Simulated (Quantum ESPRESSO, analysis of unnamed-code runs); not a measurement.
# SiC (F-43m):H_C (0), modes by finite differences (Quantum ESPRESSO), part 2 of 2

Aim: the highest vibrational modes at H_C in SiC (F-43m), charge 0, from forces under small displacements. Model: a cell of 54 host atoms with 1 C taken out and 1 H put in.

Quantum ESPRESSO 7.5; Quantum ESPRESSO plane-wave DFT, PBE, JTH 2.0 PBE potentials; relaxation and finite-displacement force constants of a defect supercell.

So far: The structure; Relaxation.

## 2. Relaxation (continued)

Level of this step: Quantum ESPRESSO plane-wave DFT, PBE, JTH 2.0 PBE potentials; relaxation of all atoms of a defect supercell at fixed charge in a uniform background (Quantum ESPRESSO).

The steps of the relaxation (22 of 64):

```csv
step,energy less that of the first step (eV)
0,0.0000
3,-0.5298
6,-0.8248
9,-1.2469
12,-1.7315
15,-1.9177
18,-1.9740
21,-2.0377
24,-2.0852
27,-2.1412
30,-2.2348
33,-2.2751
36,-2.2974
39,-2.3303
42,-2.3713
45,-2.4091
48,-2.4342
51,-2.4532
54,-2.4693
57,-2.4771
60,-2.4806
63,-2.4814
```

The atoms that moved most (Å):

```csv
atom,dx,dy,dz,length
H28,-0.008,0.001,1.448,1.448
Si45,-0.179,0.193,0.185,0.322
Si33,0.016,-0.007,0.130,0.131
C34,0.094,0.015,-0.005,0.095
C44,-0.078,-0.020,-0.024,0.084
C32,-0.031,-0.069,-0.028,0.081
Si27,-0.002,-0.042,-0.068,0.081
Si29,0.018,0.017,-0.075,0.079
```

First to last step the energy falls by 2.481 eV; the largest move, 1.45 Å, is that of H28.

## 3. Displaced atoms

Forces at +u and −u give one row of force constants by a central difference; the threshold is tighter, since small differences of forces are read.

8 atoms, the light atom and those nearest to it (H28, C32, Si33, C34, C44, Si45, C46 and Si49) are moved by ±0.015 Å along x, y and z, one at a time: 48 runs. The first:

The input, pw.in:

```
&CONTROL
  calculation = 'scf'
  prefix = 'pwscf'
  outdir = './tmp'
  pseudo_dir = './pseudo'
  tprnfor = .true.
  disk_io = 'low'
/
&SYSTEM
  ibrav = 0
  nat = 54
  ntyp = 3
  ecutwfc = 40
  ecutrho = 240
  nbnd = 115
  occupations = 'smearing'
  smearing = 'fd'
  degauss = 0.00073499
  nspin = 2
  starting_magnetization(1) = 0.125
  starting_magnetization(2) = 0.125
  starting_magnetization(3) = 0.5
  tot_magnetization = 1
  nosym = .true.
/
&ELECTRONS
  conv_thr = 1d-09
  electron_maxstep = 100
  mixing_beta = 0.3
  startingpot = 'file'
  startingwfc = 'file'
/
ATOMIC_SPECIES
Si    28.0850 Si.GGA_PBE-JTH.UPF
C     12.0110 C.GGA_PBE-JTH.UPF
H      1.0080 H.GGA_PBE-JTH.UPF
CELL_PARAMETERS angstrom
   0.0000000000    6.5703607129    6.5703607129
   6.5703607129    0.0000000000    6.5703607129
   6.5703607129    6.5703607129    0.0000000000
ATOMIC_POSITIONS crystal
Si    -0.0024871280   -0.0035821367    0.0022291630
C      0.0814279857    0.0799992332    0.0839883865
[... 13 atom lines left out ...]
C      0.0866575739    0.7436627261    0.4178173144
[... 10 atom lines left out ...]
Si     0.3265671156    0.3287170109    0.3371145687
H      0.5269785240    0.5264136134    0.3072716547
Si     0.3264564111    0.3287238467    0.6736062962
[... 3 atom lines left out ...]
Si     0.3414339208    0.6744934280    0.3249757458
[... 11 atom lines left out ...]
Si     0.7086265103    0.3224464180    0.3173137130
[... 8 atom lines left out ...]
C      0.7479364334    0.7473560609    0.7510985989
K_POINTS gamma
```

Started as:

```console
$ OMP_NUM_THREADS=1 mpirun -n 4 pw.x -in pw.in > pw.out
```

Output:

```text
[shortened: banners, details of potentials and solvers, and blank lines are left out]
[banner, memory and clock lines left out]
     file Si.GGA_PBE-JTH.UPF: wavefunction(s)  0S 0P renormalized
     file C.GGA_PBE-JTH.UPF: wavefunction(s)  0S 2P 0P renormalized
     file H.GGA_PBE-JTH.UPF: wavefunction(s)  1S 0S 0P renormalized
     gamma-point specific algorithms are used
     bravais-lattice index     =            0
     lattice parameter (alat)  =      17.5591  a.u.
     unit-cell volume          =    3828.1966 (a.u.)^3
     number of atoms/cell      =           54
     number of atomic types    =            3
     number of electrons       =       213.00 (up: 107.00, down: 106.00)
     number of Kohn-Sham states=          115
     kinetic-energy cutoff     =      40.0000  Ry
     charge density cutoff     =     240.0000  Ry
     scf convergence threshold =      1.0E-09
     mixing beta               =       0.3000
     number of iterations used =            8  plain     mixing
[...]
total energy              =   -1741.89648666 Ry
     estimated scf accuracy    <       0.00084257 Ry
     total magnetization       =     1.00 Bohr mag/cell
[...]
iteration #  9     ecut=    40.00 Ry     beta= 0.30
[...]
k = 0.0000 0.0000 0.0000 (  8181 PWs)   bands (ev):
    -6.0360  -4.1871  -4.0906  -4.0497  -4.0461  -4.0159  -3.9837  -3.9433
[...]
k = 0.0000 0.0000 0.0000 (  8181 PWs)   bands (ev):
    -6.0083  -4.1219  -4.0669  -4.0396  -4.0176  -3.9945  -3.9761  -3.9293
[...]
the spin up/dw Fermi energies are    11.4799   10.5841 ev
!    total energy              =   -1741.89654493 Ry
[...]
estimated scf accuracy    <          5.3E-10 Ry
[...]
total magnetization       =     1.00 Bohr mag/cell
     absolute magnetization    =     1.16 Bohr mag/cell
     convergence has been achieved in   9 iterations
     Forces acting on atoms (cartesian axes, Ry/au):
     atom    1 type  1   force =    -0.00015304    0.00001438   -0.00007564
[...]
Total force =     0.006278     Total SCF correction =     0.000019
```

Force on H28 when it is itself moved (eV/Å):

```csv
move,Fx,Fy,Fz
−x,0.1052,-0.0344,-0.0061
+x,-0.1114,0.0489,0.0020
−y,-0.0452,0.1150,0.0020
+y,0.0382,-0.1014,-0.0061
−z,-0.0058,0.0096,0.0206
+z,0.0022,0.0015,-0.0242
```

## 4. The modes

The force constants among the moved atoms are symmetrised, corrected on the diagonal by the sum over all atoms, weighted by the masses and diagonalised.

Frequencies (cm⁻¹): 206, 287, 351, 357, 386, 396, 430, 455, 469, 612, 664, 694, 699, 710, 717, 739, 745, 761, 780, 780, 819, 831, 1127, 1673.

The highest, neighbours within 1.3 cm⁻¹ together:

```csv
mode (cm⁻¹),modes,mostly on,share
1673,1,H28,0.96
1127,1,H28,0.91
831,1,3 C atoms,0.75
819,1,4 C atoms,0.80
780,2,4 C atoms,0.84
761,1,4 C atoms,0.97
745,1,4 C atoms,0.85
739,1,3 C atoms,0.84
```

With one mass changed (modes that lie mostly on that atom and can be followed):

```csv
atom,new mass (u),mode (cm⁻¹),with the new mass (cm⁻¹),old over new
H28,2.014,1673,1209,1.384
H28,2.014,1127,858,1.313
```

## 5. Results

| Item | Value |
| --- | --- |
| atoms displaced | 8 |
| highest modes | 1673, 1127, 831, 819 cm⁻¹ |
| highest mode lies on | H28, share 0.96 |

In words: The highest mode lies at 1673 cm⁻¹, with a share of 0.96 on H28. In the relaxed cell the nearest neighbours of H28 are Si33 at 1.58 Å, Si45 at 1.79 Å and C44 at 2.36 Å. Whether the electrons beyond those of H⁺ bind to the hydrogen or fill the cell's lowest conduction state wasn't tested here. A mass of 2.01 u on H28 moves the 1673 cm⁻¹ mode to 1209 cm⁻¹, a ratio of 1.384 against 1.414 for the atom alone on a fixed wall. The host's spectrum isn't part of this session; modes inside it are discrete here only because the other atoms are held. Limits: harmonic modes at zero temperature, one cell at the zone centre, and PBE's own bond lengths, which move frequencies by a few per cent; hydrogen in a bridge or a short hydrogen bond is strongly anharmonic, and modes on the outer displaced atoms depend on the cut.

[Logs are printed without paths, hosts, clocks, repeated set-up lines and the standing remarks that a program may print on its own settings, such as how far it seeks lower states.]

[Hosts, paths, dates, database ids (printed as entryN), source tags and the programs' standing remarks are cut or masked in the printed files.]
